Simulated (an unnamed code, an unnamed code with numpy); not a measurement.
# Carriers in SnTe, part 2 of 2

Aim: where do the bands of SnTe have their extrema, how heavy are electrons and holes, and what Seebeck coefficient follows?

unnamed code; DFT r2SCAN, scalar-relativistic, plane waves, PAW; PAW set soft_1.

So far, gap on the ground-state mesh (eV): step 2 (a first look on a coarse mesh) 0.0667; step 3 (relaxation) 0.140; step 4 (tight relaxation) 0.139; step 8 (effective masses) 0.139.

### Step 9. Transport from the interpolated bands

The bands are interpolated by star functions and summed on a fine mesh. With rigid bands and one relaxation time τ, the Seebeck coefficient is free of τ and the conductivities scale with it.

This step: DFT r2SCAN, scalar-relativistic, plane waves, PAW; PAW set soft_1 (unnamed code with numpy post-processing).

This step gave:

```yaml
hole_density_of_states_mass_at_300_k: 0.136 m_e, all valleys
electron_density_of_states_mass_at_300_k: 0.238 m_e, all valleys; rough where light
gap_used: 0.1389 eV
```

Rigid bands, constant relaxation time; rows that the mesh does not resolve are left out; x, y and z agree. Transport, by row:

| T (K) | doping (cm^-3, + holes) | mu - E_VBM (eV) | S x (uV/K) | sigma/tau x (1/(Ω m s)) | kappa_e/tau x (W/(m K s)) | S² sigma/tau x (W/(m K² s)) | R_H, B along z (cm³/C) | Lorenz number (1e-8 V²/K²) | conductivity mass (m_e) | minority/majority carriers | mean S with tau ~ 1/DOS (uV/K) |
| --- | --- | --- | --- | --- | --- | --- | --- | --- | --- | --- | --- |
| 300 | -1.00e21 | 0.4127 | -89 | 1.60e20 | 1.07e15 | 1.27e12 | -0.0027 | 2.22 | 0.176 | 1.50e-10 | -57.4 |
| 300 | -3.00e20 | 0.3363 | -156.9 | 4.55e19 | 3.28e14 | 1.12e12 | -0.0114 | 2.4 | 0.186 | 9.40e-9 | -20.1 |
| 300 | -1.00e20 | 0.2879 | -193.3 | 1.53e19 | 1.60e14 | 5.73e11 | -0.0442 | 3.47 | 0.184 | 1.80e-7 | 29.8 |
| 300 | -3.00e18 | 0.1468 | -245.9 | 7.33e17 | 8.01e12 | 4.43e10 | -2.12 | 3.64 | 0.115 | 0.0014 | -137.3 |
| 300 | 1.00e20 | -0.3351 | 44.5 | 2.55e19 | 2.25e14 | 5.06e10 | 0.0498 | 2.94 | 0.11 | 3.20e-10 | -21.8 |
| 300 | 3.00e20 | -0.4484 | 74.5 | 6.08e19 | 5.08e14 | 3.38e11 | 0.013 | 2.79 | 0.139 | 1.30e-12 | -30 |
| 300 | 1.00e21 | -0.5751 | 38.5 | 1.76e20 | 1.16e15 | 2.60e11 | 0.00331 | 2.2 | 0.161 | 2.90e-15 | 23.6 |
| 600 | -1.00e21 | 0.3934 | -153.7 | 1.60e20 | 2.03e15 | 3.78e12 | -0.00257 | 2.11 | 0.176 | 2.10e-6 | -70.5 |
| 600 | -3.00e20 | 0.2965 | -235.8 | 4.74e19 | 6.56e14 | 2.64e12 | -0.0101 | 2.31 | 0.178 | 4.60e-5 | -38.5 |
| 600 | -1.00e20 | 0.226 | -304 | 1.61e19 | 2.84e14 | 1.48e12 | -0.0354 | 2.94 | 0.175 | 5.40e-4 | -45.4 |
| 600 | -3.00e19 | 0.1561 | -363.5 | 5.12e18 | 1.45e14 | 6.76e11 | -0.124 | 4.73 | 0.166 | 0.0069 | -63.6 |
| 600 | -1.00e19 | 0.0986 | -343 | 2.08e18 | 1.45e14 | 2.45e11 | -0.159 | 11.6 | - | 0.058 | 23.2 |
| 600 | -3.00e18 | 0.0521 | -143.3 | 1.39e18 | 1.72e14 | 2.85e10 | 0.51 | 20.6 | - | 0.32 | 138.8 |
| 600 | -1.00e18 | 0.0321 | -23.7 | 1.40e18 | 1.64e14 | 7.83e8 | 0.918 | 19.6 | - | 0.67 | 159.9 |
| 600 | 3.00e18 | -0.0134 | 141.5 | 2.01e18 | 1.17e14 | 4.03e10 | 1.05 | 9.67 | - | 0.3 | 150 |
| 600 | 1.00e20 | -0.2993 | 112.2 | 2.52e19 | 4.91e14 | 3.18e11 | 0.05 | 3.24 | 0.112 | 5.10e-5 | -12.4 |
| 600 | 3.00e20 | -0.4181 | 116.5 | 6.01e19 | 9.60e14 | 8.15e11 | 0.0134 | 2.66 | 0.141 | 1.70e-6 | -30.2 |
| 600 | 1.00e21 | -0.5662 | 71.2 | 1.66e20 | 2.04e15 | 8.38e11 | 0.00323 | 2.05 | 0.17 | 2.90e-8 | 21.2 |
| 900 | -1.00e21 | 0.3596 | -198.3 | 1.58e20 | 2.78e15 | 6.21e12 | -0.00235 | 1.96 | 0.178 | 1.10e-4 | -82.4 |
| 900 | -3.00e20 | 0.2392 | -286.7 | 4.77e19 | 9.85e14 | 3.92e12 | -0.00868 | 2.29 | 0.177 | 0.0016 | -54.2 |
| 900 | -1.00e20 | 0.1457 | -347.9 | 1.68e19 | 6.38e14 | 2.03e12 | -0.0228 | 4.23 | 0.171 | 0.016 | 6.4 |
| 900 | -3.00e19 | 0.0585 | -287.9 | 7.12e18 | 8.44e14 | 5.90e11 | 0.00778 | 13.2 | - | 0.13 | 106.7 |
| 900 | -1.00e19 | 0.0083 | -130.5 | 5.67e18 | 9.54e14 | 9.66e10 | 0.118 | 18.7 | - | 0.46 | 124.4 |
| 900 | -3.00e18 | -0.0144 | -47.2 | 5.65e18 | 9.34e14 | 1.26e10 | 0.17 | 18.4 | - | 0.78 | 121 |
| 900 | -1.00e18 | -0.0212 | -23.4 | 5.72e18 | 9.20e14 | 3.12e9 | 0.182 | 17.9 | - | 0.92 | 119 |
| 900 | -1.00e17 | -0.0244 | -12.8 | 5.75e18 | 9.12e14 | 9.47e8 | 0.187 | 17.6 | - | 0.99 | 118 |
| 900 | 1.00e17 | -0.0251 | -10.5 | 5.76e18 | 9.10e14 | 6.37e8 | 0.188 | 17.6 | - | 0.99 | 117.7 |
| 900 | 1.00e18 | -0.0282 | -0.2 | 5.81e18 | 9.02e14 | 322000 | 0.192 | 17.3 | - | 0.92 | 116.6 |
| 900 | 3.00e18 | -0.0354 | 21.7 | 5.94e18 | 8.81e14 | 2.80e9 | 0.2 | 16.5 | - | 0.78 | 113.9 |
| 900 | 1.00e19 | -0.0605 | 85.3 | 6.62e18 | 7.96e14 | 4.81e10 | 0.208 | 13.4 | - | 0.43 | 102.3 |
| 900 | 3.00e19 | -0.1245 | 160.5 | 9.94e18 | 6.30e14 | 2.56e11 | 0.151 | 7.04 | - | 0.1 | 68.7 |
| 900 | 1.00e20 | -0.247 | 170.5 | 2.35e19 | 7.57e14 | 6.82e11 | 0.0501 | 3.59 | 0.121 | 0.0069 | 14 |
| 900 | 3.00e20 | -0.378 | 151.4 | 5.70e19 | 1.31e15 | 1.31e12 | 0.0137 | 2.56 | 0.148 | 4.30e-4 | -17 |
| 900 | 1.00e21 | -0.5478 | 98.8 | 1.55e20 | 2.81e15 | 1.51e12 | 0.00311 | 2.01 | 0.182 | 1.40e-5 | 9.3 |

Mean of the diagonal. Table of Seebeck coefficient by p-type doping:

| p-type doping (cm^-3) | 300 K (μV/K) | 600 K (μV/K) | 900 K (μV/K) |
| --- | --- | --- | --- |
| 1.0e17 | - | - | -10.5 |
| 1.0e18 | - | - | -0.2 |
| 3.0e18 | - | 142 | 21.7 |
| 1.0e19 | - | - | 85.3 |
| 3.0e19 | - | - | 160 |
| 1.0e20 | 44.5 | 112 | 170 |
| 3.0e20 | 74.5 | 116 | 151 |
| 1.0e21 | 38.5 | 71.2 | 98.8 |

The density of states has structure finer than the step of the table below, so its rows give means over 0.1 eV, whole bins alone (the curve runs from -1.5 to 1.62 eV). Peaks (eV: height): -1.12: 2.54, 0.78: 2.10.

Table of density of states by energy, zero at the valence-band maximum; means over each step:

energy (eV), density of states (states/eV/cell) and a bar:
```
     -1.4       0.96 ###############
     -1.3       1.11 #################
     -1.2       1.38 ######################
     -1.1       1.91 ##############################
     -1.0       1.13 ##################
     -0.9       0.93 ###############
     -0.8       0.69 ###########
     -0.7       0.56 #########
     -0.6       0.46 #######
     -0.5       0.36 ######
     -0.4       0.10 ##
     -0.3       0.04 #
     -0.2       0.02 
     -0.1       0.01 
      0.0       0.00 
      0.1       0.00 
      0.2       0.01 
      0.3       0.18 ###
      0.4       0.73 ###########
      0.5       1.07 #################
      0.6       1.79 ############################
      0.7       1.89 ##############################
      0.8       1.91 ##############################
      0.9       1.59 #########################
      1.0       1.45 #######################
      1.1       1.31 #####################
      1.2       1.23 ###################
      1.3       1.21 ###################
      1.4       1.18 ##################
      1.5       1.13 ##################
```

The hot, lightly doped rows show conduction by both carriers. Its onset is set by the gap, which a semilocal level does not get right.

Settings: bands on 16×16×16 points, 940 star functions (5 a point), sums on 99×99×99; no shift of the gap.

The thermal density-of-states mass of electrons, 0.24 mₑ, agrees with 0.25 mₑ from the curvature and the valley count.

### Step 10. Summary of results

| Item | Value |
| --- | --- |
| gap | 0.139 eV, direct |
| valence-band maximum | L |
| conduction-band minimum | L |
| electron masses (mₑ) | 0.0672, 0.119, 0.119 |
| electron valleys | 4 |
| hole masses (mₑ) | 0.0186, 0.0186, 0.069 |
| hole valleys | 4 |

SnTe has a direct gap of 0.14 eV at this level, from L to L, with conductivity masses of 0.095 mₑ (from the curvature) for electrons and 0.025 mₑ for holes. The conduction valley is anisotropic: its heaviest mass is 1.8 times its lightest. It turns non-parabolic quickly (13 per eV), so the mass rises with filling. A second conduction valley lies only 0.089 eV higher and fills at high doping or temperature. At 1e20 cm⁻³ and 300 K the power factor over τ is larger for electrons, by a factor of 11; equal relaxation times are assumed, which favours heavy bands. At low doping and high temperature, carriers excited across this gap cut the Seebeck coefficient and raise the Lorenz number. Semilocal functionals usually give gaps that are too small, and light masses that are too light along with them. Spin–orbit coupling is left out, which can shift and split bands of the heavier elements. The PAW files were made for PBE, whichever functional acts on the valence electrons.

Wall times in the study that this comes from, which may hold more runs than are used here (unnamed code, SnTe, 2 atoms), all on 4 threads of Intel Xeon at 2.50GHz (Skylake/Cascade Lake), shared host:

| run | level | k-mesh | cutoff | dense mesh | runs | wall time |
| --- | --- | --- | --- | --- | --- | --- |
| SCF | r2SCAN | 6×6×6 | 500 eV | – | 1 | 3.2 s |
| cell relaxation | r2SCAN | 8×8×8 | 500 eV | – | 2 | 12 to 15 s each |
| SCF, dense-mesh levels and bands, from a saved state | r2SCAN | 8×8×8 | 500 eV | 16×16×16 | 1 | 11 s |
| SCF and states at listed k-points, from a saved state | r2SCAN | 8×8×8 | 500 eV | – | 3 | 4.2 to 12 s each |
| SCF | r2SCAN, spin-orbit | 8×8×8 | 500 eV | – | 1 | 20 s |
| SCF, dense-mesh levels and bands, from a saved state | r2SCAN, spin-orbit | 8×8×8 | 500 eV | 16×16×16 | 1 | 72 s |
| SCF and states at listed k-points, from a saved state | r2SCAN, spin-orbit | 8×8×8 | 500 eV | – | 2 | 20 to 66 s each |
| SCF | PBEsol | 8×8×8 | 420 eV | – | 1 | 2.2 s |
| SCF, dense-mesh levels and bands, from a saved state | PBEsol | 8×8×8 | 420 eV | 18×18×18 | 1 | 7.5 s |
| SCF and states at listed k-points, from a saved state | PBEsol | 8×8×8 | 420 eV | – | 3 | 2.3 to 6 s each |

Each time is that of one step. Some steps read the files of earlier runs, which need not all be listed here.

[Launcher and loader lines and one remark on files are left out of these logs.]

[Logs are printed without paths, hosts, clocks, repeated set-up lines and the standing remarks that a program may print on its own settings, such as how far it seeks lower states.]

[Hosts, paths, dates, database ids (printed as entryN), source tags and the programs' standing remarks are cut or masked in the printed files.]
